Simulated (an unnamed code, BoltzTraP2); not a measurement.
# Carriers in KZnCl3 (invented, perovskite type)

How do electrons and holes move in KZnCl3 (invented, perovskite type)? Find the band edges, their curvature and the transport coefficients against doping.

Main program and level: unnamed code; DFT PBEsol, scalar-relativistic, plane waves, PAW.

## (1) Set-up

The structure is cubic, space group Pm-3m (No. 221). Conventional cell: a = 5.100 Å, b = 5.100 Å, c = 5.100 Å, α = 90.00°, β = 90.00°, γ = 90.00°. K has 12 Cl at 3.61 Å nearest. Nearest to Zn lie 6 Cl at 2.55 Å. Nearest to Cl lie 2 Zn at 2.55 Å and 4 K at 3.61 Å. Farther neighbours and most contacts between anions are not listed.

## (2) A first look on a coarse mesh

A coarse mesh with broad smearing shows cheaply whether there is a gap and how far the cell is from rest. The later settings follow from it.

The input, input.yaml:

```yaml
crystal:
  lattice:
    - [5.1, 0.0, 0.0]
    - [0.0, 5.1, 0.0]
    - [0.0, 0.0, 5.1]
  atoms:
    - { symbol: K, position: [0.0, 0.0, 0.0] }
    - { symbol: Zn, position: [0.5, 0.5, 0.5] }
    - { symbol: Cl, position: [0.5, 0.5, 0.0] }
    - { symbol: Cl, position: [0.5, 0.0, 0.5] }
    - { symbol: Cl, position: [0.0, 0.5, 0.5] }
kpoints:
  mp_grid: { grid: [4, 4, 4] }
hamiltonian:
  xc: pbesol
scf:
  occupations: { method: gaussian, width: 0.1 }
output:
  forces: true
  stress: true
  eigenvalues: true
```

Launch:

```bash
$ dft run input.yaml --threads 4 --pin off --max-ram 9216MiB --backend cpu --events-out ev --progress --plain --runs-dir out
```

Numbers of over 12 decimals in the logs are rounded to 6 here.

The log of the run:

```text
Engine: dft, x86_64-unknown-linux-gnu
Pseudopotentials: kind: paw
Pseudopotential: K, paw, valence charge 9, recommended cutoff 420 eV (normal), K.paw
Pseudopotential: Zn, paw, valence charge 12, recommended cutoff 420 eV (normal), Zn.paw
Pseudopotential: Cl, paw, valence charge 7, recommended cutoff 420 eV (normal), Cl.paw
Functional definition: PBEsol
  exchange = pbesol_x
  correlation = pbesol_c
Crystal: 5 atoms, lattice volume = 132.651 Å³
Basis set: ecut = 420 eV, 2553 PW (Γ), exchange–correlation on 72×72×72 points (8 copies of the dense FFT grid, shifted against one another)
Bands: 26, of which v1, the nominal top of the filled ones, is band 21 counted from 1 (20 counted from 0)
Symmetry: 48 space group operations
Space group: Pm-3m (ITA 221), of the structure as read, at distance tolerance 5.1e-5 Å
k-points: 10 of 64
Non-local potential: K, projectors of the file, l = 0: 3, l = 1: 2, l = 2: 2
Non-local potential: Zn, projectors of the file, l = 0: 2, l = 1: 2, l = 2: 3, l = 3: 1
Non-local potential: Cl, projectors of the file, l = 0: 2, l = 1: 2, l = 2: 2
PAW form: soft (Blöchl's): semilocal exchange-correlation on the pseudo side does not see the compensation charge
PAW frozen core: K, regenerated for the run's functional, and the local potential with it (the file was generated under x = pbe(κ = 0.804, μ = 0.219515), c = pbe(β = 0.066725))
PAW frozen core: Zn, regenerated for the run's functional, and the local potential with it (the file was generated under x = pbe(κ = 0.804, μ = 0.219515), c = pbe(β = 0.066725))
PAW frozen core: Cl, regenerated for the run's functional, and the local potential with it (the file was generated under x = pbe(κ = 0.804, μ = 0.219515), c = pbe(β = 0.066725))
PAW one-centre angular grid: K, 110 points (default); XC on 64 Gauss nodes
PAW one-centre angular grid: Zn, 590 points (default); XC on 64 Gauss nodes
PAW one-centre angular grid: Cl, 110 points (default); XC on 64 Gauss nodes
Initial density: superposition of atomic densities (neutral atoms: chi_scale 0, normalization atom), corrected by the library's trained network
Initial wavefunctions: pseudopotential atomic-orbital guess
Functional: x = pbesol(κ = 0.804, μ = 0.123457), c = pbesol(β = 0.046)
SCF iter   1: F=—  HF=-7986.183890 eV  |F-HF|=—  |Δ(HF+E_count)|=         —  Δρ=3.96e-3  dr2=2.78e-2  ethr=1.77e-3  ⟨swp⟩=8.8  Hψ=1369  notcnv=0
preconditioner: auto → Resta (q_TF=auto, 2.252 Å⁻¹)  ε∞=3.7  [insulator: Δε(μ)=0.976 eV  Ē_g=12.422 eV  σ=0.100 eV  W_gap=1.00  n_scr=26 (ndim 8)  ℏωp=20.4 eV  f_vac=0.057  D(μ)=0.00/eV (n_scr^D=0)  ε∞_Penn≈3.7]
SCF iter   2: F=—  HF=-7986.175406 eV  |F-HF|=—  |Δ(HF+E_count)|=   8.48e-3  Δρ=1.44e-3  dr2=3.72e-3  ethr=6.61e-5  ⟨swp⟩=2.5  Hψ=522  notcnv=0
SCF iter   3: F=—  HF=-7986.174747 eV  |F-HF|=—  |Δ(HF+E_count)|=   6.59e-4  Δρ=5.89e-4  dr2=2.92e-4  ethr=8.86e-6  ⟨swp⟩=2.2  Hψ=383  notcnv=0
SCF iter   4: F=—  HF=-7986.174744 eV  |F-HF|=—  |Δ(HF+E_count)|=   2.84e-6  Δρ=2.41e-4  dr2=5.87e-5  ethr=6.96e-7  ⟨swp⟩=2.0  Hψ=349  notcnv=0
SCF iter   5: F=—  HF=-7986.174735 eV  |F-HF|=—  |Δ(HF+E_count)|=   9.13e-6  Δρ=6.85e-5  dr2=7.58e-6  ethr=1.40e-7  ⟨swp⟩=2.0  Hψ=344  notcnv=0
SCF iter   6: F=—  HF=-7986.174741 eV  |F-HF|=—  |Δ(HF+E_count)|=   6.62e-6  Δρ=1.31e-5  dr2=3.96e-7  ethr=1.80e-8  ⟨swp⟩=2.0  Hψ=421  notcnv=0
SCF iter   7: F=-7986.174742 eV  HF=-7986.174742 eV  |F-HF|=2.30e-9  |Δ(HF+E_count)|=   2.38e-7  Δρ=2.62e-6  dr2=2.04e-8  ethr=2.38e-10  ⟨swp⟩=8.4  Hψ=1150  notcnv=0
SCF 1 converged in 7 iterations: F = -7986.174742 eV  dr2 = 2.04e-8
  greatest PAW one-centre occupation: 0.988 electrons in one spin orbital (limit 2), on the Zn atom at site 1 (counted from 0), in its partial waves of l = 2
SCF converged after 7 iterations
Free energy (F): -7986.174742 eV
Harris-Foulkes:  -7986.174742 eV  (|F-HF|=2.30e-9)
Internal energy: -7986.174742 eV  (E = F + TS)
E sigma→0 (E₀):  -7986.174742 eV
Fermi energy:    2.401859 eV
--- Per-component energies (eV) ---
  E_band       = -201.659816
  E_kinetic    = 862.522102
  E_local      = -3514.068522  (includes V_loc(G=0)·N_el)
  E_nonlocal   = 720.869827
  E_hartree    = 1365.837345
  E_xc         = -583.313280
  E_vxc        = -575.442027  (∫ρ·V_xc dr)
  E_paw        = -4483.695216  (= ΣΔE_a)
  E_vpaw       = -427.218260  (= ΣTr[D̂ρ^β])
  E_aug_tail   = -0.000092  (compensation charges beyond the density's cutoff)
  E_ewald      = -2355.467443
  E_core_change = 1.140536  (= ΣΔE_core)
  E_smearing   = -0.000000  (= −TS)
  E_closure    = 0.000000  (closes the sum)
  Σ components = -7986.174742   (vs F -7986.174742, Δ=0.00e0)
--- Forces (eV/Å), atoms counted from 1 ---
  atom   1  K     -0.00000000     0.00000000    -0.00000000
  atom   2  Zn     0.00000000    -0.00000000    -0.00000000
  atom   3  Cl     0.00000000    -0.00000000     0.00000000
  atom   4  Cl     0.00000000    -0.00000000    -0.00000000
  atom   5  Cl     0.00000000     0.00000000    -0.00000000
  max |Σ_I F_I| component: 1.03e-28 eV/Å
--- Stress (GPa, compression-positive) ---
       -4.191058       0.000000       0.000000
        0.000000      -4.191058       0.000000
        0.000000       0.000000      -4.191058
  P = ⅓ Tr σ = -4.1911 GPa (-41.911 kbar)
--- Band table (eV; the first three rows and the last of 10) ---
  k-point 0: bands = [... 17 lower, 1.1886, 1.4016, 1.4016, 1.4016, 2.9322, 7.0866, 8.9248, 8.9248, ... 1 higher]
  k-point 1: bands = [... 17 lower, 1.0915, 1.0915, 1.3289, 1.3289, 4.1887, 7.7646, 9.2473, 9.4963, ... 1 higher]
  k-point 2: bands = [... 17 lower, 0.9553, 0.9891, 1.2857, 1.2857, 5.6477, 8.9672, 9.2407, 9.7944, ... 1 higher]
  k-point 9: bands = [... 17 lower, 1.6235, 1.8552, 1.8552, 1.8552, 7.8853, 7.8853, 7.8853, 8.4313, ... 1 higher]
```

Elapsed: 0.9 s, on 4 threads of Intel Xeon Platinum 8259CL at 2.50GHz (Skylake/Cascade Lake), shared host; peak memory 0.48 GiB; 2.7 s of CPU time.

A gap read on the k-mesh alone can miss the band edges.

Numbers from this step:

```yaml
free_energy: -7986.1747 eV
pressure: -4.191 GPa
energy_per_atom: -1597.2349 eV
volume_per_atom: 26.53 Å³
vbm_k: -0.5, -0.5, -0.5
cbm_k: 0, 0, 0
gap_on_the_ground_state_mesh: 1.077 eV
direct_gap_on_the_ground_state_mesh: 1.531 eV
```

The cell starts stretched (-4.2 GPa), and the mesh shows a gap of 1.08 eV.

## (3) Relaxation

Gaps and masses hang on the geometry, which is therefore relaxed at this level first.

input.yaml, the sections that differ from step 2:

```yaml
kpoints:
  mp_grid: { grid: [6, 6, 6] }
scf:
  occupations: { method: gaussian, width: 0.02 }
output:
  forces: true
  stress: true
  eigenvalues: true
  write_density: true
  write_potential: true
  elf: true
  volumetric_format: npy
relax:
  adjacent_minimum: "off"
  f_tol: 0.005
  max_steps: 80
  cell: { stress_tol: 0.05 }
# crystal, hamiltonian: as in step 2
```

The log of the run:

```text
[...]
Crystal: 5 atoms, lattice volume = 132.651 Å³
Basis set: ecut = 420 eV, 2553 PW (Γ), exchange–correlation on 72×72×72 points (8 copies of the dense FFT grid, shifted against one another)
Bands: 26, of which v1, the nominal top of the filled ones, is band 21 counted from 1 (20 counted from 0)
Symmetry: 48 space group operations
[...]
k-points: 20 of 216
[...]
SCF iter   1: F=—  HF=-7986.184652 eV  |F-HF|=—  |Δ(HF+E_count)|=         —  Δρ=3.99e-3  dr2=2.83e-2  ethr=1.77e-3  ⟨swp⟩=9.6  Hψ=2814  notcnv=0
[...]
SCF iter   7: F=-7986.175633 eV  HF=-7986.175633 eV  |F-HF|=1.37e-9  |Δ(HF+E_count)|=   2.07e-7  Δρ=2.56e-6  dr2=1.89e-8  ethr=2.38e-10  ⟨swp⟩=12.3  Hψ=3693  notcnv=0
SCF 1 converged in 7 iterations: F = -7986.175633 eV  dr2 = 1.89e-8
[...]
relax step   1: F+E_penalty+E_count = -7986.17563261 eV  Δ(F+E_penalty+E_count) = +0.000e0 eV  max|allowed force component| = 1.762e-29 eV/Å  Δτ_max = 0.0000 Å  P = -4.189 GPa  Ω = 132.651 Å³  (7 SCF iters, dr2 threshold 1.00e-7 eV, accepted)
Crystal: 5 atoms, lattice volume = 121.602 Å³
Basis set: ecut = 420 eV, 2373 PW (Γ), exchange–correlation on 72×72×72 points (8 copies of the dense FFT grid, shifted against one another)
[...]
iter 1 solved again at ethr=4.80e-5 eV; its pass at ethr=3.10e-3 eV (dr2=2.02e-2 eV) is discarded
[...]
SCF iter   7: F=-7986.396453 eV  HF=-7986.396453 eV  |F-HF|=7.58e-9  |Δ(HF+E_count)|=   6.35e-7  Δρ=3.88e-6  dr2=1.30e-8  ethr=1.19e-9  ⟨swp⟩=12.7  Hψ=3568  notcnv=0
SCF 2 converged in 7 iterations: F = -7986.396453 eV  dr2 = 1.30e-8
relax step   2: F+E_penalty+E_count = -7986.39645348 eV  Δ(F+E_penalty+E_count) = -2.208e-1 eV  max|allowed force component| = 6.390e-30 eV/Å  Δτ_max = 0.0000 Å  P = -1.965 GPa  Ω = 121.602 Å³  energy of the carried Pulay correction = +1.413e-3 eV  (7 SCF iters, dr2 threshold 5.00e-7 eV, accepted)
Crystal: 5 atoms, lattice volume = 113.272 Å³
Basis set: ecut = 420 eV, 2205 PW (Γ), exchange–correlation on 72×72×72 points (8 copies of the dense FFT grid, shifted against one another)
[...]
SCF iter   6: F=-7986.434004 eV  HF=-7986.434004 eV  |F-HF|=2.28e-7  |Δ(HF+E_count)|=   1.83e-6  Δρ=2.19e-5  dr2=3.06e-7  ethr=1.19e-9  ⟨swp⟩=11.4  Hψ=4408  notcnv=0
SCF 3 converged in 6 iterations: F = -7986.434004 eV  dr2 = 3.06e-7
relax step   3: F+E_penalty+E_count = -7986.43400421 eV  Δ(F+E_penalty+E_count) = -3.755e-2 eV  max|allowed force component| = 5.220e-30 eV/Å  Δτ_max = 0.0000 Å  P = +0.754 GPa  Ω = 113.272 Å³  energy of the carried Pulay correction = +2.562e-3 eV  (6 SCF iters, dr2 threshold 5.00e-7 eV, accepted)
[...]
relax step   4: F+E_penalty+E_count = -7986.43822909 eV  Δ(F+E_penalty+E_count) = -4.225e-3 eV  max|allowed force component| = 5.719e-30 eV/Å  Δτ_max = 0.0000 Å  P = -0.075 GPa  Ω = 115.464 Å³  energy of the carried Pulay correction = +2.252e-3 eV  (5 SCF iters, dr2 threshold 5.00e-7 eV, accepted)
[...]
relax step   5: F+E_penalty+E_count = -7986.43830654 eV  Δ(F+E_penalty+E_count) = -7.745e-5 eV  max|allowed force component| = 1.223e-29 eV/Å  Δτ_max = 0.0000 Å  P = -0.002 GPa  Ω = 115.262 Å³  energy of the carried Pulay correction = +2.281e-3 eV  (5 SCF iters, dr2 threshold 1.42e-8 eV, accepted)
[...]
SCF iter   6: F=-7986.436179 eV  HF=-7986.436179 eV  |F-HF|=1.27e-11  |Δ(HF+E_count)|=  5.22e-10  Δρ=1.85e-7  dr2=2.75e-11  ethr=1.00e-12  ⟨swp⟩=6.0  Hψ=2533  notcnv=0
SCF 6 converged in 6 iterations: F = -7986.436179 eV  dr2 = 2.75e-11
relax step   6: F+E_penalty+E_count = -7986.43617921 eV  Δ(F+E_penalty+E_count) = +2.127e-3 eV  max|allowed force component| = 1.483e-29 eV/Å  Δτ_max = 0.0000 Å  P = -0.006 GPa  Ω = 115.262 Å³  stress off target by 6.48e-3 GPa  SCF on the basis re-selected at this cell (its energy is not comparable with the rows above)  (6 SCF iters)
basis re-selected at this cell: Δ(F+E_penalty+E_count) = +2.127e-3 eV, ΔP = -0.004 GPa vs the last step (what re-selecting the basis moved, of the pressure what is left beyond the Pulay correction that the steps carried, after the strain that the cell walked since its last selection, with what the two solves' SCF thresholds leave and, on support functions, any second-order correction that the steps lacked; it is no m [...]
SCF converged after 6 iterations
Free energy (F): -7986.436179 eV
[...]
Internal energy: -7986.436179 eV  (E = F + TS)
E sigma→0 (E₀):  -7986.436179 eV
Fermi energy:    3.971046 eV
[...]
--- Stress (GPa, compression-positive) ---
       -0.006481       0.000000      -0.000000
       -0.000000      -0.006481       0.000000
        0.000000       0.000000      -0.006481
  P = ⅓ Tr σ = -0.0065 GPa (-0.065 kbar)
--- Band table (eV; the first three rows and the last of 20) ---
  k-point 0: bands = [... 17 lower, 2.3451, 2.6684, 2.6684, 2.6684, 4.7416, 8.6201, 10.0757, 10.0757, ... 1 higher]
  k-point 1: bands = [... 17 lower, 2.2943, 2.2943, 2.6120, 2.6120, 5.4089, 8.9989, 10.2869, 10.4083, ... 1 higher]
  k-point 2: bands = [... 17 lower, 2.1643, 2.1643, 2.5237, 2.5237, 6.8109, 9.9062, 10.7432, 11.1790, ... 1 higher]
  k-point 19: bands = [... 17 lower, 3.1803, 3.2002, 3.2002, 3.2002, 9.4426, 9.4426, 9.4426, 9.7928, ... 1 higher]
--- Relaxed structure (5 steps of the walk, 5 accepted, 1 SCFs on fresh bases) ---
  F+E_penalty+E_count = -7986.43617921 eV   max|allowed force component| = 1.483e-29 eV/Å   (the final SCF, on the basis selected at the relaxed cell)
  cell:  # Å, volume = 115.2615 Å³
    - [4.866628, 0, 0]
    - [0, 4.866628, 0]
    - [0, 0, 4.866628]
  atoms:
    - { symbol: K, position: [0, 0, 0] }
    - { symbol: Zn, position: [0.5, 0.5, 0.5] }
    - { symbol: Cl, position: [0.5, 0.5, 0] }
    - { symbol: Cl, position: [0.5, 0, 0.5] }
    - { symbol: Cl, position: [0, 0.5, 0.5] }
```

The job ended after 7.8 s (4 threads; peak memory 0.55 GiB; 27 s of CPU time).

The steps of the relaxation:

| step | energy less that of the first step (eV) | largest force component (eV/Å) | pressure (GPa) | volume (Å³) |
| --- | --- | --- | --- | --- |
| 1 | 0.0000 | 0.0000 | -4.19 | 132.65 |
| 2 | -0.2208 | 0.0000 | -1.97 | 121.60 |
| 3 | -0.2584 | 0.0000 | 0.75 | 113.27 |
| 4 | -0.2626 | 0.0000 | -0.08 | 115.46 |
| 5 | -0.2627 | 0.0000 | 0.00 | 115.26 |
| 6* | -0.2605 | 0.0000 | -0.01 | 115.26 |

Relaxation steps marked * repeat the geometry before them on a plane-wave basis chosen anew for their cell, so energy and pressure can jump there.

Forces are held to the 48 operations that the run works with; a distortion that breaks them can't arise in this run.

| conventional cell, symmetrised | before | after | change |
| --- | --- | --- | --- |
| a (Å) | 5.100 | 4.867 | -4.6 % |
| b (Å) | 5.100 | 4.867 | -4.6 % |
| c (Å) | 5.100 | 4.867 | -4.6 % |
| volume (Å³/atom) | 26.53 | 23.05 | -13.1 % |

The relaxed structure:

```xyz
5
Lattice="4.8666 0.0000 0.0000 0.0000 4.8666 0.0000 0.0000 0.0000 4.8666" Properties=species:S:1:pos:R:3 pbc="T T T"
K     0.0000    0.0000    0.0000
Zn    2.4333    2.4333    2.4333
Cl    2.4333    2.4333    0.0000
Cl    2.4333    0.0000    2.4333
Cl    0.0000    2.4333    2.4333
```

This step gave:

* free energy: -7986.4362 eV
* pressure: -0.006481 GPa
* energy per atom: -1597.2872 eV
* volume per atom: 23.05 Å³
* gap on the ground-state mesh: 1.541 eV
* direct gap on the ground-state mesh: 2.073 eV

ELF in the ac plane at fractional y = 0.500, with atoms of Zn and Cl within 0.2 Å of it. It is the smooth field of the valence electrons, not physical close to the nuclei.

Ten even steps from '0' (0.00) to '9' (0.88), each cell a mean:
```
00169976898400
10037999996100
53113688752014
97411223211268
99731111111599
89951100012798
47961000013896
68951100012897
99841110112699
99621111111379
75202456531136
21026899974101
00159987997300
00279964899510
```
Columns run along a (4.9 Å), rows up along c (4.9 Å). Atoms in or near the plane, at fractional coordinates: Zn at (0.50, 0.50), Cl at (0.50, 0.00), Cl at (0.00, 0.50).

Valence density in the ac plane at fractional y = 0.500, with atoms of Zn and Cl within 0.2 Å of it. It is the smooth field of the valence electrons, not physical close to the nuclei.

Values in e/Å³, 14 rows by 14 columns, each cell a mean:
```
 0  0  0  0  1  1  1  1  2  1  0  0  0  0
 0  0  0  0  0  1  1  1  1  1  0  0  0  0
 0  0  0  0  0  0  1  1  1  0  0  0  0  0
 0  0  0  0  0  0  0  0  0  0  0  0  0  0
 1  1  0  0  0  0  1  1  1  0  0  0  1  1
 2  2  1  0  0  1  5  8  3  1  0  1  1  2
 0  2  1  0  0  2 17 28  8  1  0  1  1  1
 1  2  1  0  0  2 11 17  5  1  0  1  1  1
 2  1  1  0  0  1  2  2  1  0  0  0  1  1
 1  0  0  0  0  0  0  0  0  0  0  0  0  1
 0  0  0  0  0  0  0  0  0  0  0  0  0  0
 0  0  0  0  0  1  1  1  1  0  0  0  0  0
 0  0  0  0  0  1  2  2  2  1  0  0  0  0
 0  0  0  0  1  2  1  0  2  1  0  0  0  0
```
Columns run along a (4.9 Å), rows up along c (4.9 Å). Atoms in or near the plane, at fractional coordinates: Zn at (0.50, 0.50), Cl at (0.50, 0.00), Cl at (0.00, 0.50).

Electrostatic potential energy in the ac plane at fractional y = 0.500, with atoms of Zn and Cl within 0.2 Å of it. With pseudopotentials it is smooth inside the atoms' cores, unlike the true potential.

Values in eV, 14 rows by 14 columns, each cell a mean:
```
  9  10  10   9   3 -23 -43 -46 -38  -9   6   9  10   9
 10  10  10   9   6  -6 -23 -28 -16   1   8   9  10  10
  9   9   9   9   8   4  -1  -2   2   6   9   9   9   9
  6   7   8   8   7   5   2   1   3   6   8   9   8   6
-13  -4   4   7   5  -3 -13 -16  -9   2   6   6   1  -9
-42 -30  -7   4   0 -18 -31 -34 -27  -9   3   2 -16 -38
-47 -41 -15   2  -4 -25 -38 -41 -34 -16   1  -2 -28 -46
-46 -37 -11   3  -2 -23 -35 -38 -31 -13   2  -1 -23 -43
-28 -16   0   5   3 -10 -23 -25 -18  -3   5   4  -6 -23
  1   4   7   8   6   3  -2  -4   0   5   7   8   6   3
  8   9   9   9   8   5   3   2   4   7   8   9   9   9
  9  10  10   9   7   0 -11 -15  -7   4   8   9  10  10
  9  10  10   9   4 -16 -37 -41 -30  -4   7   9  10  10
  9   9   9   8   1 -28 -46 -47 -42 -13   6   9  10   9
```
Columns run along a (4.9 Å; values clipped at the 3rd and 97th percentile), rows up along c (4.9 Å). Atoms in or near the plane, at fractional coordinates: Zn at (0.50, 0.50), Cl at (0.50, 0.00), Cl at (0.00, 0.50).

## (4) Relaxation

This relaxation starts from the cell in which the run before ended, with a plane-wave basis chosen for that cell.

input.yaml, the sections that differ from step 3:

```yaml
crystal:
  lattice:
    - [4.8666276659, 0.0, 0.0]
    - [0.0, 4.8666276659, 0.0]
    - [0.0, 0.0, 4.8666276659]
  atoms:
    - { symbol: K, position: [0.0, 0.0, 0.0] }
    - { symbol: Zn, position: [0.5, 0.5, 0.5] }
    - { symbol: Cl, position: [0.5, 0.5, 0.0] }
    - { symbol: Cl, position: [0.5, 0.0, 0.5] }
    - { symbol: Cl, position: [0.0, 0.5, 0.5] }
output:
  forces: true
  stress: true
  eigenvalues: true
# kpoints, hamiltonian, scf, relax: as in step 3
```

The log of the run:

```text
[...]
Crystal: 5 atoms, lattice volume = 115.262 Å³
Basis set: ecut = 420 eV, 2301 PW (Γ), exchange–correlation on 72×72×72 points (8 copies of the dense FFT grid, shifted against one another)
Bands: 26, of which v1, the nominal top of the filled ones, is band 21 counted from 1 (20 counted from 0)
Symmetry: 48 space group operations
[...]
k-points: 20 of 216
[...]
--- Relaxed structure (1 steps of the walk, 1 accepted, 1 SCFs on fresh bases) ---
[...]
cell:  # Å, volume = 115.2615 Å³
    - [4.8666276659, 0.0, 0.0]
    - [0.0, 4.8666276659, 0.0]
    - [0.0, 0.0, 4.8666276659]
  atoms:
    - { symbol: K, position: [0.0, 0.0, 0.0] }
    - { symbol: Zn, position: [0.5, 0.5, 0.5] }
    - { symbol: Cl, position: [0.5, 0.5, 0.0] }
    - { symbol: Cl, position: [0.5, 0.0, 0.5] }
    - { symbol: Cl, position: [0.0, 0.5, 0.5] }
[key lines of the parts left out:]
SCF converged after 5 iterations
Free energy (F): -7986.436179 eV
Fermi energy:    3.971047 eV
P = ⅓ Tr σ = -0.0065 GPa (-0.065 kbar)
```

Elapsed: 2.4 s, on 4 threads; peak memory 0.52 GiB; 8.1 s of CPU time.

Little changed from the start: no atom moved by 0.005 Å and no cell edge by 0.1 %.

This step gave:

* pressure: -0.006478 GPa

[end of part 1 of 3]

[Launcher and loader lines and one remark on files are left out of these logs.]

[Logs are printed without paths, hosts, clocks, repeated set-up lines and the standing remarks that a program may print on its own settings, such as how far it seeks lower states.]

[Hosts, paths, dates, database ids (printed as entryN), source tags and the programs' standing remarks are cut or masked in the printed files.]
